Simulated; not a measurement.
**Stack of 2H-MoOSe under Ti2CF2 MXene, upper layer turned by 180° in a perpendicular field**

The cell holds 8 atoms: 1 Se, 1 Mo, 1 O, 2 F, 2 Ti and 1 C. Cell: a = 3.038 Å, b = 3.038 Å, c = 28.049 Å, α = 90.0°, β = 90.0°, γ = 120.0°. Regions: layer 1: 2H-MoOSe, 3 atoms (1 Se, 1 Mo and 1 O); layer 2: Ti2CF2 MXene, 5 atoms (2 F, 2 Ti and 1 C). Vacuum lies along c.

```
method                                     : plane-wave DFT, PBE-D3(BJ), built-in PAW (and 1 further level or step)
program                                    : unnamed code
settings of one run                        : cutoff 420 eV, 18×18×1 k-mesh, smearing width 0.05 eV, 2 layers, stack of 2H-MoOSe under Ti2CF2 MXene, upper layer turned by 180°
cost                                       : 9 runs, 5.2 min in all on 4 threads of Arm Neoverse V2, shared host (the runs of this entry)
notes                                      : This run has no spin polarisation, although Mo and Ti can carry a moment. The program’s warnings: xc potential rough in thin density. There is no gap over 0.03 eV, with or without the field. The main runs have no spin polarisation; a magnetic state could lie lower and would change these results. Spin-orbit coupling is left out, which matters for the bands of elements this heavy. The MXene’s terminations sit over the metal atoms of its far layer; the site over carbon or nitrogen, which some compounds prefer, was not run.
gap without field                          : none
work function, upper face                  : 4.79 eV
step between the vacuum levels             : 1.56 eV
equivalent conductor thickness, atoms held : 11.3 Å
```

The induced dipole equals that of a perfect conductor 11.26 Å thick, while the outer atoms lie 10.05 Å apart. The two faces differ: the vacuum level above lies 1.56 eV higher than the one below.

[Logs are printed without paths, hosts, clocks, repeated set-up lines and the standing remarks that a program may print on its own settings, such as how far it seeks lower states.]

[Hosts, paths, dates, database ids (printed as entryN), source tags and the programs' standing remarks are cut or masked in the printed files.]

[Maps of the electrostatic potential energy from the program leave out the sawtooth potential of an applied field or a dipole correction, so their vacuum need not be flat; planar profiles and work functions include it.]
